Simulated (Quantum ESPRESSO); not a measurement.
# MnPt: orders under volume

Wanted: the trend of the moments of MnPt with volume.

Program: Quantum ESPRESSO 7.5. Level of theory: PBE; plane waves with GBRV 1.5 PBE potentials, no spin-orbit coupling. Results are calculated unless marked as measured.

## Step 1: Set-up

It takes space group P4/mmm (No. 123, tetragonal). The conventional cell has a = 2.828 Å, b = 2.828 Å, c = 3.670 Å, α = 90.00°, β = 90.00°, γ = 90.00°. Nearest to Mn lie 8 Pt at 2.71 Å and 4 Mn at 2.83 Å. Nearest to Pt lie 8 Mn at 2.71 Å and 4 Pt at 2.83 Å. Farther neighbours are not listed.

The lattice constants were typed from memory of published values and not checked against a source.

## Step 2: Volume 0.88, ferro ++

All lengths scale alike; the factor is that of the volume. Atoms keep their fractional places. Seeded atoms are those given a starting moment.

Contents of pw.in:

```
&CONTROL
  calculation = 'scf'
  prefix = 'pwscf'
  outdir = './tmp'
  pseudo_dir = './pseudo'
  disk_io = 'nowf'
  tprnfor = .true.
  tstress = .true.
/
&SYSTEM
  ibrav = 0
  celldm(1) = 8
  nat = 4
  ntyp = 2
  ecutwfc = 40
  ecutrho = 280
  nbnd = 44
  occupations = 'smearing'
  smearing = 'fd'
  degauss = 0.00367493
  nspin = 2
  starting_magnetization(1) = 0.2333
  starting_magnetization(2) = 0
/
&ELECTRONS
  conv_thr = 8d-09
  electron_maxstep = 150
  mixing_beta = 0.3
/
ATOMIC_SPECIES
Mn     54.9380 mn_pbe_v1.5.uspp.F.UPF
Pt    195.0840 pt_pbe_v1.4.uspp.F.UPF
CELL_PARAMETERS alat
   0.9054471277942    0.0000000000000    0.0000000000000
   0.0000000000000    0.9054471277942    0.0000000000000
   0.0000000000000    0.0000000000000    0.8307477397502
ATOMIC_POSITIONS crystal
Mn      0.0000000000    0.0000000000    0.0000000000
Mn      0.5000000000    0.5000000000    0.0000000000
Pt      0.5000000000    0.0000000000    0.5000000000
Pt      0.0000000000    0.5000000000    0.5000000000
K_POINTS automatic
8 8 8 0 0 0
```

Run with:

```console
$ OMP_NUM_THREADS=1 mpirun -n 4 pw.x -nk 4 -in pw.in > pw.out
```

What it wrote:

```text
Program PWSCF v.7.5 starts

     Found identity + (  0.5000  0.5000  0.0000) symmetry
     This is a supercell, fractional translations are disabled
     Message from routine setup:
     using ibrav=0 with symmetry is DISCOURAGED, use correct ibrav instead

     K-points division:     npool     =       4
     Subspace diagonalization in iterative solution of the eigenvalue problem:

     bravais-lattice index     =            0
     lattice parameter (alat)  =       8.0000  a.u.
     unit-cell volume          =     348.7107 (a.u.)^3
     number of atoms/cell      =            4
     number of atomic types    =            2
     number of electrons       =        62.00
     number of Kohn-Sham states=           44
     kinetic-energy cutoff     =      40.0000  Ry
     charge density cutoff     =     280.0000  Ry
     scf convergence threshold =      8.0E-09
     mixing beta               =       0.3000
     number of iterations used =            8  plain     mixing
     Exchange-correlation=  SLA  PW   PBX  PBC
                           (   1   4   3   4   0   0   0)

     celldm(1)=   8.000000  celldm(2)=   0.000000  celldm(3)=   0.000000
     celldm(4)=   0.000000  celldm(5)=   0.000000  celldm(6)=   0.000000

     crystal axes: (cart. coord. in units of alat)
               a(1) = (   0.905447   0.000000   0.000000 )
               a(2) = (   0.000000   0.905447   0.000000 )
               a(3) = (   0.000000   0.000000   0.830748 )

     reciprocal axes: (cart. coord. in units 2 pi/alat)
               b(1) = (  1.104427  0.000000  0.000000 )
               b(2) = (  0.000000  1.104427  0.000000 )
               b(3) = (  0.000000  0.000000  1.203735 )

     PseudoPot. # 1 for Mn read from file:
     mn_pbe_v1.5.uspp.F.UPF
     Pseudo is Ultrasoft + core correction, Zval = 15.0

     PseudoPot. # 2 for Pt read from file:
     pt_pbe_v1.4.uspp.F.UPF
     Pseudo is Ultrasoft + core correction, Zval = 16.0

     atomic species   valence    mass     pseudopotential
     Mn               15.00    54.93800     Mn( 1.00)
     Pt               16.00   195.08400     Pt( 1.00)

     Starting magnetic structure
     atomic species   magnetization
     Mn              0.233
     Pt              0.000

     16 Sym. Ops., with inversion, found

   Cartesian axes

     site n.     atom                  positions (alat units)
         1        Mn     tau(   1) = (   0.0000000   0.0000000   0.0000000  )
         2        Mn     tau(   2) = (   0.4527236   0.4527236   0.0000000  )
         3        Pt     tau(   3) = (   0.4527236   0.0000000   0.4153739  )
         4        Pt     tau(   4) = (   0.0000000   0.4527236   0.4153739  )

     number of k points=    75  Fermi-Dirac smearing, width (Ry)=  0.0037
                       cart. coord. in units 2pi/alat
        k(    1) = (   0.0000000   0.0000000   0.0000000), wk =   0.0019531
        k(    2) = (   0.0000000   0.0000000   0.1504669), wk =   0.0039062
        k(    3) = (   0.0000000   0.0000000   0.3009337), wk =   0.0039062
        k(    4) = (   0.0000000   0.0000000   0.4514006), wk =   0.0039062
        k(    5) = (   0.0000000   0.0000000  -0.6018674), wk =   0.0019531
        [... 70 further k-points ...]

     Dense  grid:    27683 G-vectors     FFT dimensions: (  40,  40,  36)

     Smooth grid:    11939 G-vectors     FFT dimensions: (  30,  30,  27)

     Check: negative core charge=   -0.000036
     Generating pointlists ...
     new r_m :   0.2534 (alat units)  2.0275 (a.u.) for type    1
     new r_m :   0.2534 (alat units)  2.0275 (a.u.) for type    2

     Initial potential from superposition of free atoms

     starting charge      59.9998, renormalised to      62.0000

     negative rho (up, down):  1.835E-01 1.840E-01
     Starting wfcs are   50 randomized atomic wfcs

     Self-consistent Calculation

     iteration #  1     ecut=    40.00 Ry     beta= 0.30
     Davidson diagonalization with overlap
     ethr =  1.00E-02,  avg # of iterations =  3.2

     negative rho (up, down):  1.736E-01 1.737E-01

     total energy              =    -843.30510637 Ry
     estimated scf accuracy    <       4.22338852 Ry

     total magnetization       =     4.43 Bohr mag/cell
     absolute magnetization    =     4.80 Bohr mag/cell

     iteration #  2     ecut=    40.00 Ry     beta= 0.30
     Davidson diagonalization with overlap
     ethr =  6.81E-03,  avg # of iterations =  2.0

     negative rho (up, down):  1.731E-01 1.724E-01

     total energy              =    -843.45231128 Ry
     estimated scf accuracy    <       1.82248712 Ry

     total magnetization       =     5.48 Bohr mag/cell
     absolute magnetization    =     5.54 Bohr mag/cell

     [... further iterations left out ...]

     iteration # 14     ecut=    40.00 Ry     beta= 0.30
     Davidson diagonalization with overlap
     ethr =  2.48E-09,  avg # of iterations =  1.3

     negative rho (up, down):  1.709E-01 1.633E-01

     total energy              =    -843.84789111 Ry
     estimated scf accuracy    <       0.00000036 Ry

     total magnetization       =     7.34 Bohr mag/cell
     absolute magnetization    =     7.52 Bohr mag/cell

     iteration # 15     ecut=    40.00 Ry     beta= 0.30
     Davidson diagonalization with overlap
     ethr =  5.84E-10,  avg # of iterations =  2.0

     negative rho (up, down):  1.709E-01 1.633E-01

     Magnetic moment per site  (integrated on atomic sphere of radius R)
     atom   1 (R=0.253)  charge= 13.5831  magn=  3.2547
     atom   2 (R=0.253)  charge= 13.5831  magn=  3.2547
     atom   3 (R=0.253)  charge= 13.6196  magn=  0.3340
     atom   4 (R=0.253)  charge= 13.6196  magn=  0.3340

     End of self-consistent calculation

     Number of k-points >= 100: set verbosity='high' to print the bands.

     the Fermi energy is    22.1652 ev

!    total energy              =    -843.84789169 Ry
     estimated scf accuracy    <          7.9E-09 Ry
     smearing contrib. (-TS)   =      -0.00264688 Ry
     internal energy E=F+TS    =    -843.84524481 Ry

     The total energy is F=E-TS. E is the sum of the following terms:
     one-electron contribution =    -199.15189923 Ry
     hartree contribution      =     149.16310155 Ry
     xc contribution           =    -167.57381471 Ry
     ewald contribution        =    -626.28263242 Ry

     total magnetization       =     7.34 Bohr mag/cell
     absolute magnetization    =     7.51 Bohr mag/cell

     convergence has been achieved in  15 iterations

     negative rho (up, down):  1.709E-01 1.633E-01

     Forces acting on atoms (cartesian axes, Ry/au):

     atom    1 type  1   force =     0.00000000    0.00000000    0.00000000
     atom    2 type  1   force =     0.00000000    0.00000000    0.00000000
     atom    3 type  2   force =     0.00000000    0.00000000    0.00000000
     atom    4 type  2   force =     0.00000000    0.00000000    0.00000000

     Total force =     0.000000     Total SCF correction =     0.000000

     Computing stress (Cartesian axis) and pressure

     negative rho (up, down):  1.709E-01 1.633E-01
          total   stress  (Ry/bohr**3)                   (kbar)     P=      318.10
   0.00218548   0.00000000   0.00000000          321.50        0.00        0.00
   0.00000000   0.00218548   0.00000000            0.00      321.50        0.00
   0.00000000   0.00000000   0.00211626            0.00        0.00      311.31

=------------------------------------------------------------------------------=
   JOB DONE.
=------------------------------------------------------------------------------=
```

Wall time 56 s (4 MPI ranks of Intel Xeon at 2.70GHz, shared host); peak memory 0.51 GiB; 3.7 min of CPU time.

Spin moment in the atom's sphere by atom:

| atom | spin moment in the atom's sphere (μB) |
| --- | --- |
| Mn1 | 3.25 |
| Mn2 | 3.25 |
| Pt3 | 0.33 |
| Pt4 | 0.33 |

Numbers from this step:

| Item | Value |
| --- | --- |
| smearing term TS | 0.03601 eV |
| pressure | 31.81 GPa |
| magnetization | 7.337 μB |
| absolute magnetization | 7.512 μB |
| final state | ferromagnetic |

## Step 3: Volume 0.88, antiferro +-

pw.in: that of step 2 with these lines changed.

```diff
@@ -13,6 +13,6 @@
   nat = 4
-  ntyp = 2
+  ntyp = 3
   ecutwfc = 40
   ecutrho = 280
-  nbnd = 44
+  nbnd = 41
   occupations = 'smearing'
@@ -22,3 +22,4 @@
   starting_magnetization(1) = 0.2333
-  starting_magnetization(2) = 0
+  starting_magnetization(2) = -0.2333
+  starting_magnetization(3) = 0
 /
@@ -30,3 +31,4 @@
 ATOMIC_SPECIES
-Mn     54.9380 mn_pbe_v1.5.uspp.F.UPF
+Mn1    54.9380 mn_pbe_v1.5.uspp.F.UPF
+Mn2    54.9380 mn_pbe_v1.5.uspp.F.UPF
 Pt    195.0840 pt_pbe_v1.4.uspp.F.UPF
@@ -37,4 +39,4 @@
 ATOMIC_POSITIONS crystal
-Mn      0.0000000000    0.0000000000    0.0000000000
-Mn      0.5000000000    0.5000000000    0.0000000000
+Mn1     0.0000000000    0.0000000000    0.0000000000
+Mn2     0.5000000000    0.5000000000    0.0000000000
 Pt      0.5000000000    0.0000000000    0.5000000000
```

What it wrote:

```text
     [... lines left out ...]
Program PWSCF v.7.5 starts
     [... lines left out ...]
     number of atoms/cell      =            4
     [... lines left out ...]
     number of electrons       =        62.00
     number of Kohn-Sham states=           41
     kinetic-energy cutoff     =      40.0000  Ry
     charge density cutoff     =     280.0000  Ry
     scf convergence threshold =      8.0E-09
     [... lines left out ...]
     16 Sym. Ops., with inversion, found
     [... lines left out ...]
     number of k points=    75  Fermi-Dirac smearing, width (Ry)=  0.0037
     [... lines left out ...]
     iteration # 14     ecut=    40.00 Ry     beta= 0.30
     [... lines left out ...]
     Magnetic moment per site  (integrated on atomic sphere of radius R)
     atom   1 (R=0.253)  charge= 13.5632  magn=  3.3934
     atom   2 (R=0.253)  charge= 13.5632  magn= -3.3934
     atom   3 (R=0.253)  charge= 13.6306  magn=  0.0000
     atom   4 (R=0.253)  charge= 13.6306  magn=  0.0000
     [... lines left out ...]
     the Fermi energy is    22.6185 ev
!    total energy              =    -843.91046881 Ry
     estimated scf accuracy    <          2.9E-09 Ry
     smearing contrib. (-TS)   =      -0.00042111 Ry
     [... lines left out ...]
     total magnetization       =     0.00 Bohr mag/cell
     absolute magnetization    =     7.23 Bohr mag/cell
     convergence has been achieved in  14 iterations
     [... lines left out ...]
     Total force =     0.000000     Total SCF correction =     0.000000
     [... lines left out ...]
          total   stress  (Ry/bohr**3)                   (kbar)     P=      297.81
     [... lines left out ...]
```

Elapsed: 55 s, on 4 MPI ranks; peak memory 0.51 GiB; 3.6 min of CPU time.

Spin moment in the atom's sphere by atom:

| atom | spin moment in the atom's sphere (μB) |
| --- | --- |
| Mn1 | 3.39 |
| Mn2 | -3.39 |
| Pt3 | 0.00 |
| Pt4 | 0.00 |

Numbers from this step:

| Quantity | Value |
| --- | --- |
| smearing term TS | 0.005730 eV |
| pressure | 29.78 GPa |
| magnetization | 0 μB |
| absolute magnetization | 7.227 μB |
| final state | antiferromagnetic |

## Step 4: Volume 0.88, no spin polarisation

pw.in: that of step 3 with these lines changed.

```diff
@@ -13,3 +13,3 @@
   nat = 4
-  ntyp = 3
+  ntyp = 2
   ecutwfc = 40
@@ -20,6 +20,2 @@
   degauss = 0.00367493
-  nspin = 2
-  starting_magnetization(1) = 0.2333
-  starting_magnetization(2) = -0.2333
-  starting_magnetization(3) = 0
 /
@@ -31,4 +27,3 @@
 ATOMIC_SPECIES
-Mn1    54.9380 mn_pbe_v1.5.uspp.F.UPF
-Mn2    54.9380 mn_pbe_v1.5.uspp.F.UPF
+Mn     54.9380 mn_pbe_v1.5.uspp.F.UPF
 Pt    195.0840 pt_pbe_v1.4.uspp.F.UPF
@@ -39,4 +34,4 @@
 ATOMIC_POSITIONS crystal
-Mn1     0.0000000000    0.0000000000    0.0000000000
-Mn2     0.5000000000    0.5000000000    0.0000000000
+Mn      0.0000000000    0.0000000000    0.0000000000
+Mn      0.5000000000    0.5000000000    0.0000000000
 Pt      0.5000000000    0.0000000000    0.5000000000
```

What it wrote:

```text
     [... lines left out ...]
Program PWSCF v.7.5 starts
     [... lines left out ...]
     number of atoms/cell      =            4
     [... lines left out ...]
     number of electrons       =        62.00
     number of Kohn-Sham states=           41
     kinetic-energy cutoff     =      40.0000  Ry
     charge density cutoff     =     280.0000  Ry
     scf convergence threshold =      8.0E-09
     [... lines left out ...]
     16 Sym. Ops., with inversion, found
     [... lines left out ...]
     number of k points=    75  Fermi-Dirac smearing, width (Ry)=  0.0037
     [... lines left out ...]
     iteration # 13     ecut=    40.00 Ry     beta= 0.30
     [... lines left out ...]
     the Fermi energy is    22.0396 ev
!    total energy              =    -843.78986045 Ry
     estimated scf accuracy    <          5.9E-09 Ry
     smearing contrib. (-TS)   =      -0.00529559 Ry
     [... lines left out ...]
     convergence has been achieved in  13 iterations
     [... lines left out ...]
     Total force =     0.000000     Total SCF correction =     0.000000
     [... lines left out ...]
          total   stress  (Ry/bohr**3)                   (kbar)     P=       58.34
     [... lines left out ...]
```

The job ended after 33 s (4 MPI ranks; peak memory 0.41 GiB; 2.2 min of CPU time).

This step gave:

| Item | Value |
| --- | --- |
| smearing term TS | 0.07205 eV |
| pressure | 5.835 GPa |
| final state | non-magnetic (no spin polarisation) |

## Step 5: Volume 1.12, ferro ++

pw.in: that of step 4 with these lines changed.

```diff
@@ -16,3 +16,3 @@
   ecutrho = 280
-  nbnd = 41
+  nbnd = 44
   occupations = 'smearing'
@@ -20,2 +20,5 @@
   degauss = 0.00367493
+  nspin = 2
+  starting_magnetization(1) = 0.2333
+  starting_magnetization(2) = 0
 /
@@ -30,5 +33,5 @@
 CELL_PARAMETERS alat
-   0.9054471277942    0.0000000000000    0.0000000000000
-   0.0000000000000    0.9054471277942    0.0000000000000
-   0.0000000000000    0.0000000000000    0.8307477397502
+   0.9812391756231    0.0000000000000    0.0000000000000
+   0.0000000000000    0.9812391756231    0.0000000000000
+   0.0000000000000    0.0000000000000    0.9002869436347
 ATOMIC_POSITIONS crystal
```

What it wrote:

```text
     [... lines left out ...]
Program PWSCF v.7.5 starts
     [... lines left out ...]
     number of atoms/cell      =            4
     [... lines left out ...]
     number of electrons       =        62.00
     number of Kohn-Sham states=           44
     kinetic-energy cutoff     =      40.0000  Ry
     charge density cutoff     =     280.0000  Ry
     scf convergence threshold =      8.0E-09
     [... lines left out ...]
     16 Sym. Ops., with inversion, found
     [... lines left out ...]
     number of k points=    75  Fermi-Dirac smearing, width (Ry)=  0.0037
     [... lines left out ...]
     iteration # 14     ecut=    40.00 Ry     beta= 0.30
     [... lines left out ...]
     Magnetic moment per site  (integrated on atomic sphere of radius R)
     atom   1 (R=0.275)  charge= 13.6439  magn=  3.9999
     atom   2 (R=0.275)  charge= 13.6443  magn=  3.9999
     atom   3 (R=0.275)  charge= 14.1330  magn=  0.3449
     atom   4 (R=0.275)  charge= 14.1330  magn=  0.3449
     [... lines left out ...]
     the Fermi energy is    16.3804 ev
!    total energy              =    -843.88739680 Ry
     estimated scf accuracy    <          1.8E-09 Ry
     smearing contrib. (-TS)   =      -0.00140215 Ry
     [... lines left out ...]
     total magnetization       =     8.84 Bohr mag/cell
     absolute magnetization    =     9.05 Bohr mag/cell
     convergence has been achieved in  14 iterations
     [... lines left out ...]
     Total force =     0.000000     Total SCF correction =     0.000000
     [... lines left out ...]
          total   stress  (Ry/bohr**3)                   (kbar)     P=     -121.88
     [... lines left out ...]
```

Wall time 64 s (4 MPI ranks); peak memory 0.59 GiB; 4.2 min of CPU time.

Numbers from this step:

```
smearing term TS       : 0.01908 eV
pressure               : -12.19 GPa
magnetization          : 8.842 μB
absolute magnetization : 9.05 μB
final state            : ferromagnetic
largest moment         : 4.000 μB
```

## Step 6: The series

The runs not shown differ from these in the moved quantity alone.

States, by row:

| volume | ferro ++ | antiferro +- | no spin polarisation |
| --- | --- | --- | --- |
| 0.88 | ferromagnetic | antiferromagnetic | non-magnetic |
| 0.91 | ferromagnetic | antiferromagnetic | non-magnetic |
| 0.94 | ferromagnetic | antiferromagnetic | non-magnetic |
| 0.97 | ferromagnetic | antiferromagnetic | non-magnetic |
| 1 | ferromagnetic | antiferromagnetic | non-magnetic |
| 1.03 | ferromagnetic | antiferromagnetic | non-magnetic |
| 1.06 | ferromagnetic | antiferromagnetic | non-magnetic |
| 1.09 | ferromagnetic | antiferromagnetic | non-magnetic |
| 1.12 | ferromagnetic | antiferromagnetic | non-magnetic |

The largest site moment by volume:

| volume (factor) | ferro ++ (μB) | antiferro +- (μB) |
| --- | --- | --- |
| 0.8800 | 3.25 | 3.39 |
| 0.9100 | 3.44 | 3.48 |
| 0.9400 | 3.57 | 3.57 |
| 0.9700 | 3.67 | 3.65 |
| 1.0000 | 3.75 | 3.72 |
| 1.0300 | 3.82 | 3.79 |
| 1.0600 | 3.88 | 3.85 |
| 1.0900 | 3.94 | 3.91 |
| 1.1200 | 4.00 | 3.97 |

Energy less that of the parallel start against volume; values in meV a seeded atom:

| volume (factor) | antiferro +- | no spin polarisation |
| --- | --- | --- |
| 0.8800 | -426 | 395 |
| 0.9100 | -410 | 540 |
| 0.9400 | -388 | 686 |
| 0.9700 | -364 | 830 |
| 1.0000 | -340 | 969 |
| 1.0300 | -318 | 1102 |
| 1.0600 | -296 | 1231 |
| 1.0900 | -276 | 1353 |
| 1.1200 | -257 | 1471 |

Energy over the lowest against volume; values in meV an atom:

| volume (factor) | ferro ++ | antiferro +- | no spin polarisation |
| --- | --- | --- | --- |
| 0.8800 | 358 | 145 | 555 |
| 0.9100 | 280 | 75.5 | 550 |
| 0.9400 | 225 | 30.8 | 568 |
| 0.9700 | 189 | 6.78 | 604 |
| 1.0000 | 170 | 0 | 655 |
| 1.0300 | 166 | 7.66 | 718 |
| 1.0600 | 176 | 27.4 | 791 |
| 1.0900 | 195 | 57.1 | 872 |
| 1.1200 | 224 | 95.1 | 959 |

## Step 7: Results

```yaml
moment_parallel_start: 3.25 to 4.00 μB
states_met_from_these_starts: antiferromagnetic and ferromagnetic
```

The moment of the parallel start goes from 3.25 μB at 0.88 to 4.00 μB at 1.12. The net moment of the cell goes from 7.34 to 8.84 μB. The radius of the spheres follows the nearest distance, so part of the change of the site moments is the spheres'. The largest moment of the start antiferro +- lies between 3.39 and 3.97 μB. The start antiferro +- lies under the parallel one at every finished point, by 257 to 426 meV a seeded atom.

[Logs and program files are shortened in this print: banners, set-up blocks, solver, clock and traceback lines can be left out without a mark of their own.]

[Logs are printed without paths, hosts, clocks, repeated set-up lines and the standing remarks that a program may print on its own settings, such as how far it seeks lower states.]

[Hosts, paths, dates, database ids (printed as entryN), source tags and the programs' standing remarks are cut or masked in the printed files.]

[Where a cell is said to come from a database of computed structures, the database is the Materials Project.]
